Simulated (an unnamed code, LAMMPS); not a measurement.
# Site preference of P in place of Si in glassy 63SiO2-7Al2O3-11FeO-7MgO-4CaO-4Na2O-4K2O (mol %) (79 atoms), part 2 of 4

Aim: make P in place of Si at several sites of glassy 63SiO2-7Al2O3-11FeO-7MgO-4CaO-4Na2O-4K2O (mol %) (79 atoms), relax each, and compare their energies.

unnamed code; Kohn-Sham DFT, PBE, PAW (set soft_2), plane waves.

The cell: 17 Si, 4 Al, 3 Fe, 2 Mg, 1 Ca, 2 Na, 2 K and 48 O. The quench rate of 50 K/ps far exceeds what a furnace or splat quench reaches. The starting topology of bonds comes from the classical model. Without a Hubbard term or exact exchange, open shells on Fe are likely too delocalised. Sampling is at Γ alone, for a cell whose shortest periodic width is 10 Å.

So far. Step 2 (Single point at the start): The r.m.s. force at the start is 0.80 eV/Å.

### 3. Relaxation

With the cell held, the atoms are moved downhill towards a nearby minimum.

The input, input.yaml:

```yaml
crystal:
  lattice:
    - [10.21078, 0.0, 0.0]
    - [0.0, 10.21078, 0.0]
    - [0.0, 0.0, 10.21078]
  atoms:
    [... the 79 atom lines of step 2 ...]
magnetization:
  spin_polarized: true
kpoints:
  mp_grid: { grid: [1, 1, 1] }
hamiltonian:
  xc: pbe
scf:
  occupations: { method: gaussian, width: 0.05 }
  lower_state_search: "off"
output:
  forces: true
relax:
  f_tol: 0.05
  max_steps: 120
```

Started as:

```console
$ dft run input.yaml --threads 4 --pin off --max-ram 8192MiB --backend cpu --events-out ev --progress --plain --runs-dir out
```

Numbers of over 12 decimals in the logs are rounded to 6 here.

Output:

```text
[...]
Crystal: 79 atoms, lattice volume = 1064.576 Å³
Basis set: ecut = 420 eV, 20815 PW (Γ), exchange–correlation on 144×144×144 points (8 copies of the dense FFT grid, shifted against one another)
Bands: 326, of which v1, the nominal top of the filled ones, is band 241 counted from 1 (240 counted from 0)
Symmetry: 1 space group operations
[...]
k-points: 1
[...]
Starting moments: Σ|m| = 12 μB on 3 of 79 sites
[...]
SCF iter   1: F=—  HF=-65524.441545 eV  |F-HF|=—  |Δ(HF+E_count)|=         —  Δρ=1.95e-1 (↑1.95e-1 ↓6.42e-2)  dr2=9.97e2  dr2_m=5.78e1  M=-0.033 μB ∫|m|=0.778 μB  β_m=0.30  ethr=3.10e-3  ⟨swp⟩=8.0  Hψ=3182  notcnv=0  defer=95
[...]
SCF iter  38: F=-65424.979015 eV  HF=-65424.979045 eV  |F-HF|=2.99e-5  |Δ(HF+E_count)|=   5.33e-5  Δρ=7.91e-5 (↑7.91e-5 ↓1.78e-5)  dr2=5.14e-5  dr2_m=1.44e-5  M=-12.000 μB ∫|m|=12.151 μB  ethr=1.02e-8  ⟨swp⟩=1.5  Hψ=1695  notcnv=0
SCF 1 converged in 38 iterations: F = -65424.979015 eV  dr2 = 5.14e-5
[...]
relax step   1: F+E_penalty+E_count = -65424.97901503 eV  Δ(F+E_penalty+E_count) = +0.000e0 eV  max|allowed force component| = 2.746e0 eV/Å  Δτ_max = 0.0000 Å  (38 SCF iters, dr2 threshold 6.25e-5 eV, accepted)
[... from here on, the SCF cycles and remarks between the steps are left out ...]
relax step   2: F+E_penalty+E_count = -65427.30169974 eV  Δ(F+E_penalty+E_count) = -2.323e0 eV  max|allowed force component| = 1.735e0 eV/Å  Δτ_max = 0.1948 Å  (13 SCF iters, dr2 threshold 1.00e-4 eV, accepted)
relax step   3: F+E_penalty+E_count = -65428.71186478 eV  Δ(F+E_penalty+E_count) = -1.410e0 eV  max|allowed force component| = 6.611e-1 eV/Å  Δτ_max = 0.1979 Å  (14 SCF iters, dr2 threshold 1.00e-4 eV, accepted)
relax step   4: F+E_penalty+E_count = -65429.01235367 eV  Δ(F+E_penalty+E_count) = -3.005e-1 eV  max|allowed force component| = 4.482e-1 eV/Å  Δτ_max = 0.1943 Å  (14 SCF iters, dr2 threshold 6.34e-5 eV, accepted)
relax step   5: F+E_penalty+E_count = -65429.27783163 eV  Δ(F+E_penalty+E_count) = -2.655e-1 eV  max|allowed force component| = 4.350e-1 eV/Å  Δτ_max = 0.1819 Å  (16 SCF iters, dr2 threshold 2.92e-5 eV, accepted)
relax step   6: F+E_penalty+E_count = -65429.47573535 eV  Δ(F+E_penalty+E_count) = -1.979e-1 eV  max|allowed force component| = 4.781e-1 eV/Å  Δτ_max = 0.1943 Å  (12 SCF iters, dr2 threshold 8.70e-5 eV, accepted)
relax step   7: F+E_penalty+E_count = -65429.65381896 eV  Δ(F+E_penalty+E_count) = -1.781e-1 eV  max|allowed force component| = 2.283e-1 eV/Å  Δτ_max = 0.2000 Å  (11 SCF iters, dr2 threshold 1.00e-4 eV, accepted)
relax step   8: F+E_penalty+E_count = -65429.72173869 eV  Δ(F+E_penalty+E_count) = -6.792e-2 eV  max|allowed force component| = 2.249e-1 eV/Å  Δτ_max = 0.1869 Å  (15 SCF iters, dr2 threshold 1.19e-5 eV, accepted)
relax step   9: F+E_penalty+E_count = -65429.74373000 eV  Δ(F+E_penalty+E_count) = -2.199e-2 eV  max|allowed force component| = 2.830e-1 eV/Å  Δτ_max = 0.0621 Å  (10 SCF iters, dr2 threshold 1.15e-5 eV, accepted)
relax step  10: F+E_penalty+E_count = -65429.75966408 eV  Δ(F+E_penalty+E_count) = -1.593e-2 eV  max|allowed force component| = 1.241e-1 eV/Å  Δτ_max = 0.0417 Å  (6 SCF iters, dr2 threshold 7.77e-5 eV, accepted)
relax step  11: F+E_penalty+E_count = -65429.77136581 eV  Δ(F+E_penalty+E_count) = -1.170e-2 eV  max|allowed force component| = 1.230e-1 eV/Å  Δτ_max = 0.0422 Å  (8 SCF iters, dr2 threshold 2.97e-6 eV, accepted)
relax step  12: F+E_penalty+E_count = -65429.78157581 eV  Δ(F+E_penalty+E_count) = -1.021e-2 eV  max|allowed force component| = 9.022e-2 eV/Å  Δτ_max = 0.0406 Å  (12 SCF iters, dr2 threshold 2.91e-6 eV, accepted)
relax step  13: F+E_penalty+E_count = -65429.78833032 eV  Δ(F+E_penalty+E_count) = -6.755e-3 eV  max|allowed force component| = 7.737e-2 eV/Å  Δτ_max = 0.0391 Å  (12 SCF iters, dr2 threshold 4.38e-6 eV, accepted)
relax step  14: F+E_penalty+E_count = -65429.79296598 eV  Δ(F+E_penalty+E_count) = -4.636e-3 eV  max|allowed force component| = 6.805e-2 eV/Å  Δτ_max = 0.0416 Å  (11 SCF iters, dr2 threshold 3.22e-6 eV, accepted)
relax step  15: F+E_penalty+E_count = -65429.79493613 eV  Δ(F+E_penalty+E_count) = -1.970e-3 eV  max|allowed force component| = 5.857e-2 eV/Å  Δτ_max = 0.0175 Å  (8 SCF iters, dr2 threshold 3.41e-6 eV, accepted)
relax step  16: F+E_penalty+E_count = -65429.79649443 eV  Δ(F+E_penalty+E_count) = -1.558e-3 eV  max|allowed force component| = 3.916e-2 eV/Å  Δτ_max = 0.0119 Å  (7 SCF iters, dr2 threshold 2.54e-6 eV, accepted)
relax step  17: F+E_penalty+E_count = -65429.79649843 eV  Δ(F+E_penalty+E_count) = -4.001e-6 eV  max|allowed force component| = 3.913e-2 eV/Å  Δτ_max = 0.0000 Å  (7 SCF iters, accepted)
SCF converged after 7 iterations
Magnetization: -12.0000 μB (235.0000 up, 247.0000 down)
Absolute magnetization: 12.1176 μB (∫|ρ↑−ρ↓|, with the PAW one-centre terms)
[...]
Per-site moments (μB) at R_I (Å): [(2.1113289245624167e-8, 0.659504), (-0.00325921, 0.650549), (-3.497293291807862e-5, 0.670256), (3.511098023007003e-5, 0.654836), (-0.00421676, 0.668215), [...]
Free energy (F): -65429.796498 eV
[...]
Internal energy: -65429.796498 eV  (E = F + TS)
E sigma→0 (E₀):  -65429.796498 eV
Fermi energy:    6.638924 eV
[...]
--- Forces (eV/Å), atoms counted from 1 ---
  atom   1  Si    -0.00415999     0.01236341    -0.00265857
  atom   2  Si     0.00421483     0.00062699    -0.00352024
  atom   3  Si     0.00075563     0.00597678     0.00620985
  atom   4  Si    -0.01005339    -0.00210756     0.01359497
  atom   5  Si     0.00365552    -0.01653596    -0.00755123
  atom   6  Si    -0.01159609    -0.00705179    -0.00170033
  atom   7  Si     0.00246813     0.00281138    -0.00381915
  atom   8  Si     0.00552290    -0.01761413    -0.00439206
  atom   9  Si     0.01665969     0.00926446    -0.00582554
  atom  10  Si     0.00283548     0.01422468     0.00952843
  atom  11  Si    -0.00242218     0.00900337     0.00082091
  atom  12  Si     0.01876710    -0.00020941     0.00945762
  atom  13  Si    -0.00478301    -0.01192811    -0.00916646
  atom  14  Si    -0.00635988    -0.01172050    -0.00349810
[...]
atom  78  O      0.00421818     0.00761983     0.01599027
  atom  79  O      0.00455465    -0.00262105     0.00787418
  max |Σ_I F_I| component: 2.01e-4 eV/Å
--- Relaxed structure (17 steps of the walk, 17 accepted, 0 SCFs on fresh bases) ---
  F+E_penalty+E_count = -65429.79649843 eV   max|allowed force component| = 3.913e-2 eV/Å
  atoms:
    - { symbol: Si, position: [0.340759, 0.278391, 0.816293] }
    - { symbol: Si, position: [0.012979, 0.828512, 0.951590] }
    - { symbol: Si, position: [0.467335, 0.536819, 0.885143] }
    - { symbol: Si, position: [0.043536, 0.332268, 0.115666] }
[...]
- { symbol: O, position: [0.480807, 0.228144, 0.767519] }
```

Run time: 4.7 min. Hardware: 4 threads of Intel Xeon Platinum 8259CL at 2.50GHz (Skylake/Cascade Lake), shared host; peak memory 2.3 GiB.

The relaxation converged after 17 steps, 4.82 eV below its start, with a largest force component of 0.039 eV/Å.

### 4. Single point at the relaxed geometry

One more single point at the end of the walk gives the fuller output and checks the residual forces.

The input, input.yaml:

```yaml
crystal:
  lattice:
    - [10.21078, 0.0, 0.0]
    - [0.0, 10.21078, 0.0]
    - [0.0, 0.0, 10.21078]
  atoms:
    - { symbol: Si, position: [0.34076, 0.27839, 0.81629] }
    - { symbol: Si, position: [0.01298, 0.82851, 0.95159] }
    - { symbol: Si, position: [0.46734, 0.53682, 0.88514] }
    - { symbol: Si, position: [0.04354, 0.33227, 0.11567] }
    - { symbol: Si, position: [0.11906, 0.6835, 0.34371] }
    - { symbol: Si, position: [0.29075, 0.1709, 0.0706] }
    [... 67 atom lines left out ...]
    - { symbol: O, position: [0.38042, 0.85471, 0.20606] }
    - { symbol: O, position: [0.55965, 0.89813, 0.4489] }
    - { symbol: O, position: [0.57172, 0.44841, 0.49072] }
    - { symbol: O, position: [0.66379, 0.08162, 0.88714] }
    - { symbol: O, position: [0.7608, 0.30504, 0.84481] }
    - { symbol: O, position: [0.48081, 0.22814, 0.76752] }
magnetization:
  spin_polarized: true
kpoints:
  mp_grid: { grid: [1, 1, 1] }
hamiltonian:
  xc: pbe
scf:
  occupations: { method: gaussian, width: 0.05 }
  lower_state_search: "off"
output:
  forces: true
  stress: true
  populations: true
  dos:
    method: { smearing: { sigma: 0.1 } }
    de: 0.1
    projected: { site_lists: { Al: [Al], Ca: [Ca], Fe: [Fe], K: [K], Mg: [Mg] } }
  eigenvalues: true
  write_density: true
  write_potential: true
  volumetric_format: npy
  elf: true
```

Output:

```text
[...]
Crystal: 79 atoms, lattice volume = 1064.576 Å³
Basis set: ecut = 420 eV, 20815 PW (Γ), exchange–correlation on 144×144×144 points (8 copies of the dense FFT grid, shifted against one another)
Bands: 326, of which v1, the nominal top of the filled ones, is band 241 counted from 1 (240 counted from 0)
Symmetry: 1 space group operations
[...]
k-points: 1
[...]
Starting moments: Σ|m| = 12 μB on 3 of 79 sites
[...]
SCF iter   1: F=—  HF=-65530.070172 eV  |F-HF|=—  |Δ(HF+E_count)|=         —  Δρ=1.95e-1 (↑1.95e-1 ↓6.58e-2)  dr2=1.06e3  dr2_m=5.76e1  M=-0.044 μB ∫|m|=0.820 μB  β_m=0.30  ethr=3.10e-3  ⟨swp⟩=7.5  Hψ=3065  notcnv=0  defer=97
[...]
SCF iter  31: F=-65429.796499 eV  HF=-65429.796499 eV  |F-HF|=2.37e-8  |Δ(HF+E_count)|=   2.12e-8  Δρ=1.65e-6 (↑1.65e-6 ↓8.23e-7)  dr2=3.49e-8  dr2_m=4.36e-9  M=-12.000 μB ∫|m|=12.117 μB  ethr=2.07e-11  ⟨swp⟩=21.5  Hψ=5646  notcnv=0
SCF 1 converged in 31 iterations: F = -65429.796499 eV  dr2 = 3.49e-8
[...]
SCF converged after 31 iterations
Magnetization: -12.0000 μB (235.0000 up, 247.0000 down)
Absolute magnetization: 12.1175 μB (∫|ρ↑−ρ↓|, with the PAW one-centre terms)
[...]
Per-site moments (μB) at R_I (Å): [(1.9325775185662467e-8, 0.659510), (-0.00325928, 0.650562), (-3.497548612072567e-5, 0.670257), (3.4970854674713244e-5, 0.654867), (-0.0042172, 0.668222), [...]
Free energy (F): -65429.796499 eV
[...]
Internal energy: -65429.796499 eV  (E = F + TS)
E sigma→0 (E₀):  -65429.796499 eV
Fermi energy:    6.639032 eV
[...]
--- Forces (eV/Å), atoms counted from 1 ---
  atom   1  Si    -0.00396457     0.01240058    -0.00238333
  atom   2  Si     0.00342028     0.00203499    -0.00267650
  atom   3  Si    -0.00085354     0.00539390     0.00690155
  atom   4  Si    -0.01271502    -0.00312103     0.01041268
  atom   5  Si     0.00494528    -0.01657849    -0.00801225
  atom   6  Si    -0.01458497    -0.00722013    -0.00171943
  atom   7  Si     0.00379811     0.00180269    -0.00363660
  atom   8  Si     0.00371607    -0.01531693    -0.00209147
  atom   9  Si     0.01778642     0.01082041    -0.00507912
  atom  10  Si     0.00168160     0.01277296     0.00645966
  atom  11  Si    -0.00291239     0.01000028     0.00315716
  atom  12  Si     0.01712800    -0.00005465     0.00946046
  atom  13  Si    -0.00517070    -0.01182811    -0.00845646
  atom  14  Si    -0.00703324    -0.01481228    -0.00171666
[...]
atom  78  O      0.00445995     0.00818875     0.01653035
  atom  79  O      0.00397335    -0.00223103     0.00801894
  max |Σ_I F_I| component: 1.23e-4 eV/Å
--- Stress (GPa, compression-positive) ---
       -0.147715      -2.107822       0.307922
       -2.107798       2.465613      -0.822282
        0.307933      -0.822281       0.494687
  P = ⅓ Tr σ = 0.9375 GPa (9.375 kbar)
--- Band table (eV) ---
[...]
--- Löwdin populations: 79 sites ---
  site symbol       q [e]    m [muB]
     0     Si      2.2884     0.0001
     1     Si      2.3387    -0.0093
     2     Si      2.2549     0.0001
[...]
78      O      6.8489    -0.0001
  spilling = 0.010643 (of n_electrons = 482.000000)
```

Wall time 44 s (4 threads); peak memory 2.3 GiB.

The run gave:

* free energy: -65429.7965 eV
* free energy per atom: -828.2253 eV/atom
* SCF cycles: 31
* pressure: 0.9375 GPa
* r.m.s. force component: 0.00795 eV/Å
* longest force: 0.04043 eV/Å
* Fermi energy: 6.639 eV
* gap (highest filled to lowest empty level): 0.5496 eV
* total moment: -12 μB
* absolute moment: 12.12 μB
* spilling of the projection: 0.01064

(Continued in part 3 of 4.)

[Logs are printed without paths, hosts, clocks, repeated set-up lines and the standing remarks that a program may print on its own settings, such as how far it seeks lower states.]

[Hosts, paths, dates, database ids (printed as entryN), source tags and the programs' standing remarks are cut or masked in the printed files.]
